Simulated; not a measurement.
**NaCl (001) on SrVO3(001): work function and capacitance**

Aim: how a film of NaCl (001) changes the work function of SrVO3(001), and how thick it looks to a field.

Method: plane-wave DFT, PBEsol-D3(BJ), built-in PAW.

Most raw output is cut from this account.

## (1) Starting point

The cell holds 15 atoms: 3 Sr, 9 O and 3 V. Cell: a = 3.988 Å, b = 3.988 Å, c = 27.314 Å, α = 90.0°, β = 90.0°, γ = 90.0°. Vacuum lies along c.

## (2) The bare metal

The metal alone, strained to the film's lattice, gives the work function from which the change is counted. The dipole correction removes the false field that a one-sided slab makes across the periodic vacuum, so each face gets a flat vacuum level of its own.

The input, input.yaml:

```yaml
crystal:
  lattice:
    - [3.98808225, 0.0, 0.0]
    - [0.0, 3.98808225, 0.0]
    - [0.0, 0.0, 27.3137575242]
  atoms:
    - { symbol: Sr, position: [0.0, 0.0, 0.3295042797] }
    - { symbol: O, position: [0.5, 0.5, 0.3295042797] }
    - { symbol: V, position: [0.5, 0.5, 0.3977025678] }
    - { symbol: O, position: [0.0, 0.5, 0.3977025678] }
    - { symbol: O, position: [0.5, 0.0, 0.3977025678] }
    - { symbol: Sr, position: [0.0, 0.0, 0.4659008559] }
    - { symbol: O, position: [0.5, 0.5, 0.4659008559] }
    - { symbol: V, position: [0.5, 0.5, 0.5340991441] }
    - { symbol: O, position: [0.0, 0.5, 0.5340991441] }
    - { symbol: O, position: [0.5, 0.0, 0.5340991441] }
    - { symbol: Sr, position: [0.0, 0.0, 0.6022974322] }
    - { symbol: O, position: [0.5, 0.5, 0.6022974322] }
    - { symbol: V, position: [0.5, 0.5, 0.6704957203] }
    - { symbol: O, position: [0.0, 0.5, 0.6704957203] }
    - { symbol: O, position: [0.5, 0.0, 0.6704957203] }
kpoints:
  mp_grid: { grid: [8, 8, 1] }
hamiltonian:
  xc: pbesol
  dispersion: d3bj
scf:
  occupations: { method: fermi_dirac, width: 0.1 }
  convergence: { dr2_threshold: 1.0e-09 }
efield:
  axis: 3
  dipole_correction: true
  ramp_position: 0.97
  ramp_width: 0.06
relax:
  f_tol: 0.005
  max_steps: 90
  constraints: [{ sites: [0, 1, 2, 3, 4] }]
output:
  write_potential: true
  write_density: true
  volumetric_format: npy
```

The run is started by

```console
$ dft run input.yaml --threads 4 --pin off --max-ram 12288MiB --backend cpu --events-out ev --progress --plain --runs-dir out
```

Run time: 1.7 min. Hardware: 4 threads of Arm Neoverse V1, shared host; peak memory 1.1 GiB; 6.6 min of CPU time.

This run has no spin polarisation although its electron count is odd.

Step by step:

```csv
step,energy less that of the first step (eV),largest force component (eV/Å)
1,0.0000,2.9655
2,-0.1700,1.4693
3,-0.2482,0.3321
4,-0.2524,0.1933
5,-0.2534,0.0163
6,-0.2534,0.0027
```

Forces are held to the 8 operations that the run works with; a distortion that breaks them can't arise in this run.

The atoms that moved most (Å):

```csv
atom,dx,dy,dz,length
V13,0.000,0.000,-0.193,0.193
O14,0.000,0.000,-0.112,0.112
O15,0.000,0.000,-0.112,0.112
Sr11,0.000,0.000,0.064,0.064
O12,0.000,0.000,-0.064,0.064
V8,0.000,0.000,-0.054,0.054
O10,0.000,0.000,-0.050,0.050
O9,0.000,0.000,-0.050,0.050
```

Numbers from this step:

```
energy at zero smearing        : -24199.2727 eV
work function, upper face      : 4.384 eV
work function, lower face      : 1.480 eV
dipole along the normal        : -0.2553 e·Å
step between the vacuum levels : 2.905 eV
```

Running mean over 3.726 and then 2.82 Å of the planar mean; the ramp of the sawtooth is left out. Electron's electrostatic potential energy less the Fermi level against z:

z (Å), electron's electrostatic potential energy less the Fermi level (eV) and a bar from the least value:
```
      3.5       1.46 #######################
      4.0       1.43 #######################
      4.5       1.40 #######################
      5.0       1.33 #######################
      5.5       1.12 ######################
      6.0       0.57 #####################
      6.5      -0.32 ###################
      7.0      -1.32 ################
      7.5      -2.45 #############
      8.0      -3.81 ##########
      8.5      -5.14 #######
      9.0      -6.10 ####
      9.5      -6.80 ###
     10.0      -7.39 #
     10.5      -7.77 
     11.0      -7.88 
     11.5      -7.88 
     12.0      -7.87 
     12.5      -7.85 
     13.0      -7.82 
     13.5      -7.77 
     14.0      -7.73 
     14.5      -7.72 
     15.0      -7.76 
     15.5      -7.80 
     16.0      -7.78 
     16.5      -7.64 #
     17.0      -7.16 ##
     17.5      -6.19 ####
     18.0      -4.92 #######
     18.5      -3.45 ###########
     19.0      -1.73 ###############
     19.5       0.09 ###################
     20.0       1.57 #######################
     20.5       2.66 ##########################
     21.0       3.51 ############################
     21.5       4.09 #############################
     22.0       4.32 ##############################
     22.5       4.37 ##############################
     23.0       4.38 ##############################
     23.5       4.38 ##############################
     24.0       4.37 ##############################
```

The relaxation took 6 steps and lowered the energy by 0.25 eV; the largest force on the free atoms ends at 0.0027 eV/Å.

The work function of the upper face is 4.38 eV.

## (3) Film on the metal, relaxed, 17 atoms, units 1

System of this step: 1 unit of NaCl (001) on SrVO3(001). The cell holds 17 atoms: 3 Sr, 9 O, 3 V, 1 Na and 1 Cl. Its edges and angles: a = 3.988 Å, b = 3.988 Å, c = 29.991 Å, α = 90.0°, β = 90.0°, γ = 90.0°. Regions: metal, 15 atoms (3 Sr, 9 O and 3 V); film, 2 atoms (1 Na and 1 Cl). Vacuum lies along c.

The structure is relaxed first, because levels and dipoles at a surface follow the positions of the outer atoms.

input.yaml, the sections that differ from step 2:

```yaml
crystal:
  lattice:
    - [3.98808225, 0.0, 0.0]
    - [0.0, 3.98808225, 0.0]
    - [0.0, 0.0, 29.9912575242]
  atoms:
    - { symbol: Sr, position: [0.0, 0.0, 0.3000874502] }
    - { symbol: O, position: [0.5, 0.5, 0.3000874502] }
    - { symbol: V, position: [0.5, 0.5, 0.3621972669] }
    - { symbol: O, position: [0.0, 0.5, 0.3621972669] }
    - { symbol: O, position: [0.5, 0.0, 0.3621972669] }
    - { symbol: Sr, position: [0.0, 0.0, 0.4243070835] }
    - { symbol: O, position: [0.5, 0.5, 0.4243070835] }
    - { symbol: V, position: [0.5, 0.5, 0.4864169001] }
    - { symbol: O, position: [0.0, 0.5, 0.4864169001] }
    - { symbol: O, position: [0.5, 0.0, 0.4864169001] }
    - { symbol: Sr, position: [0.0, 0.0, 0.5485267167] }
    - { symbol: O, position: [0.5, 0.5, 0.5485267167] }
    - { symbol: V, position: [0.5, 0.5, 0.6106365333] }
    - { symbol: O, position: [0.0, 0.5, 0.6106365333] }
    - { symbol: O, position: [0.5, 0.0, 0.6106365333] }
    - { symbol: Na, position: [0.0, 0.0, 0.6999125498] }
    - { symbol: Cl, position: [0.5, 0.5, 0.6999125498] }
# kpoints, hamiltonian, scf, efield, relax, output: as in step 2
```

The job ended after 3.5 min (4 threads; peak memory 1.3 GiB; 14 min of CPU time).

Step by step:

```csv
step,energy less that of the first step (eV),largest force component (eV/Å)
1,0.0000,1.6905
2,-0.2141,0.8355
3,-0.3542,0.5017
4,-0.4599,0.4190
5,-0.5385,0.2556
6,-0.5866,0.1130
7,-0.5987,0.0672
8,-0.5992,0.0369
9,-0.5992,0.0271
10,-0.5993,0.0013
```

Forces are held to the 8 operations that the run works with; a distortion that breaks them can't arise in this run.

The atoms that moved most (Å):

```csv
atom,dx,dy,dz,length
Na16,0.000,0.000,-1.092,1.092
Cl17,0.000,0.000,-0.388,0.388
V13,0.000,0.000,-0.142,0.142
O14,0.000,0.000,-0.123,0.123
O15,0.000,0.000,-0.123,0.123
O12,0.000,0.000,-0.069,0.069
O10,0.000,0.000,-0.052,0.052
O9,0.000,0.000,-0.052,0.052
```

Numbers from this step:

| Quantity | Value |
| --- | --- |
| energy at zero smearing | -26740.7818 eV |
| work function, upper face | 4.838 eV |
| work function, lower face | 1.476 eV |
| dipole along the normal | -0.2956 e·Å |
| step between the vacuum levels | 3.363 eV |

Running mean over 3.726 and then 2.82 Å of the planar mean; the ramp of the sawtooth is left out. Electron's electrostatic potential energy less the Fermi level against z:

```csv
z (Å),electron's electrostatic potential energy less the Fermi level (eV)
4,1.43
5,1.32
6,0.567
7,-1.32
8,-3.81
9,-6.11
10,-7.42
11,-7.91
12,-7.89
13,-7.87
14,-7.86
15,-7.88
16,-7.87
17,-7.52
18,-6.47
19,-4.82
20,-2.56
21,-0.199
22,2.14
23,3.77
24,4.68
25,4.83
26,4.84
```

The relaxation took 10 steps and lowered the energy by 0.60 eV; the largest force on the free atoms ends at 0.0013 eV/Å.

The work function is now 4.84 eV, +0.45 eV from the bare metal.

## (4) Single point, 17 atoms, units 1, field 0.1 V/Å

A sawtooth potential applies the field, turning back in the middle of the vacuum. With the dipole correction the typed value is the field outside the slab. The induced dipole is small, so the SCF threshold is tight.

The input, input.yaml:

```yaml
crystal:
  lattice:
    - [3.98808225, 0.0, 0.0]
    - [0.0, 3.98808225, 0.0]
    - [0.0, 0.0, 29.9912575242]
  atoms:
    - { symbol: Sr, position: [0.0, 0.0, 0.3000874502] }
    - { symbol: O, position: [0.5, 0.5, 0.3000874502] }
    - { symbol: V, position: [0.5, 0.5, 0.3621972669] }
    - { symbol: O, position: [0.0, 0.5, 0.3621972669] }
    - { symbol: O, position: [0.5, 0.0, 0.3621972669] }
    - { symbol: Sr, position: [0.0, 0.0, 0.4244892629] }
    - { symbol: O, position: [0.5, 0.5, 0.4229412911] }
    - { symbol: V, position: [0.5, 0.5, 0.4850552415] }
    - { symbol: O, position: [0.0, 0.5, 0.4846894259] }
    - { symbol: O, position: [0.5, 0.0, 0.4846894259] }
    - { symbol: Sr, position: [0.0, 0.0, 0.5478094732] }
    - { symbol: O, position: [0.5, 0.5, 0.5462269774] }
    - { symbol: V, position: [0.5, 0.5, 0.6059129295] }
    - { symbol: O, position: [0.0, 0.5, 0.6065190996] }
    - { symbol: O, position: [0.5, 0.0, 0.6065190996] }
    - { symbol: Na, position: [0.0, 0.0, 0.6634979642] }
    - { symbol: Cl, position: [0.5, 0.5, 0.6869625215] }
kpoints:
  mp_grid: { grid: [8, 8, 1] }
hamiltonian:
  xc: pbesol
  dispersion: d3bj
scf:
  occupations: { method: fermi_dirac, width: 0.1 }
  convergence: { dr2_threshold: 1.0e-10 }
efield:
  axis: 3
  dipole_correction: true
  ramp_position: 0.9444
  ramp_width: 0.0673
  amplitude: 0.1
output:
  write_potential: true
  write_density: true
  volumetric_format: npy
```

The job ended after 69 s (4 threads; peak memory 1.5 GiB).

Numbers from this step:

```yaml
energy_at_zero_smearing: -26740.7608 eV
dipole_along_the_normal: -0.1403 e·Å
```

The dipole is -0.140 e·Å.

## (5) Atoms held, 17 atoms, units 1, field -0.1 V/Å

Changes to input.yaml since step 4:

```diff
@@ -36,3 +36,3 @@
   ramp_width: 0.0673
-  amplitude: 0.1
+  amplitude: -0.1
 output:
```

The job ended after 63 s (4 threads; peak memory 1.5 GiB; 4.1 min of CPU time).

This step gave:

```
energy at zero smearing : -26740.8203 eV
dipole along the normal : -0.4378 e·Å
```

The dipole is -0.438 e·Å.

## (6) Field on, atoms free, 17 atoms, units 1, field 0.1 V/Å

Now the atoms may follow the field. A weak field makes forces of meV/Å to tens of meV/Å, so the force tolerance is set well below the usual one.

Changes to input.yaml since step 5:

```diff
@@ -36,3 +36,7 @@
   ramp_width: 0.0673
-  amplitude: -0.1
+  amplitude: 0.1
+relax:
+  f_tol: 0.001
+  max_steps: 60
+  constraints: [{ sites: [0, 1, 2, 3, 4] }]
 output:
```

Run time: 2.3 min. Hardware: 4 threads; peak memory 1.3 GiB; 8.9 min of CPU time.

The steps of the relaxation:

```csv
step,energy less that of the first step (eV),largest force component (eV/Å)
1,0.0000,0.0535
2,-0.0002,0.0104
3,-0.0002,0.0087
4,-0.0002,0.0030
5,-0.0002,0.0009
```

The run keeps the 8 symmetry operations that it works with, so distortions that break them were not tested.

The atoms that moved most (Å):

```csv
atom,dx,dy,dz,length
Na16,0.000,0.000,0.011,0.011
```

Final coordinates:

```xyz
17
Lattice="3.9881 0.0000 0.0000 0.0000 3.9881 0.0000 0.0000 0.0000 29.9913" Properties=species:S:1:pos:R:3
Sr    0.0000    0.0000    9.0000
O     1.9940    1.9940    9.0000
V     1.9940    1.9940   10.8628
O     0.0000    1.9940   10.8628
O     1.9940    0.0000   10.8628
Sr    0.0000    0.0000   12.7311
O     1.9940    1.9940   12.6851
V     1.9940    1.9940   14.5480
O     0.0000    1.9940   14.5367
O     1.9940    0.0000   14.5367
Sr    0.0000    0.0000   16.4314
O     1.9940    1.9940   16.3822
V     1.9940    1.9940   18.1729
O     0.0000    1.9940   18.1898
O     1.9940    0.0000   18.1898
Na    0.0000    0.0000   19.9099
Cl    1.9940    1.9940   20.5998
```

Numbers from this step:

```yaml
energy_at_zero_smearing: -26740.7598 eV
dipole_along_the_normal: -0.1358 e·Å
```

The relaxation took 5 steps and lowered the energy by 2.4e-4 eV; the largest force on the free atoms ends at 9.1e-4 eV/Å.

The dipole is -0.136 e·Å.

## (7) Field on, atoms free, 17 atoms, units 1, field -0.1 V/Å

The opposite sign, again from the field-free geometry; the difference of the two cancels what relaxes without a field.

Changes to input.yaml since step 6:

```diff
@@ -36,3 +36,3 @@
   ramp_width: 0.0673
-  amplitude: 0.1
+  amplitude: -0.1
 relax:
```

It took 2.3 min on 4 threads; peak memory 1.3 GiB; 9.2 min of CPU time.

The steps of the relaxation:

```csv
step,energy less that of the first step (eV),largest force component (eV/Å)
1,0.0000,0.0546
2,-0.0002,0.0105
3,-0.0002,0.0101
4,-0.0002,0.0038
5,-0.0002,0.0012
6,-0.0002,0.0001
```

The run keeps the 8 symmetry operations that it works with, so distortions that break them were not tested.

The atoms that moved most (Å):

```csv
atom,dx,dy,dz,length
Na16,0.000,0.000,-0.010,0.010
```

This step gave:

| Item | Value |
| --- | --- |
| energy at zero smearing | -26740.8198 eV |
| dipole along the normal | -0.4443 e·Å |

The relaxation took 6 steps and lowered the energy by 2.5e-4 eV; the largest force on the free atoms ends at 1.3e-4 eV/Å.

The dipole is -0.444 e·Å.

(Part 1 of 3 ends here.)

[Logs are printed without paths, hosts, clocks, repeated set-up lines and the standing remarks that a program may print on its own settings, such as how far it seeks lower states.]

[Hosts, paths, dates, database ids (printed as entryN), source tags and the programs' standing remarks are cut or masked in the printed files.]

[Maps of the electrostatic potential energy from the program leave out the sawtooth potential of an applied field or a dipole correction, so their vacuum need not be flat; planar profiles and work functions include it.]
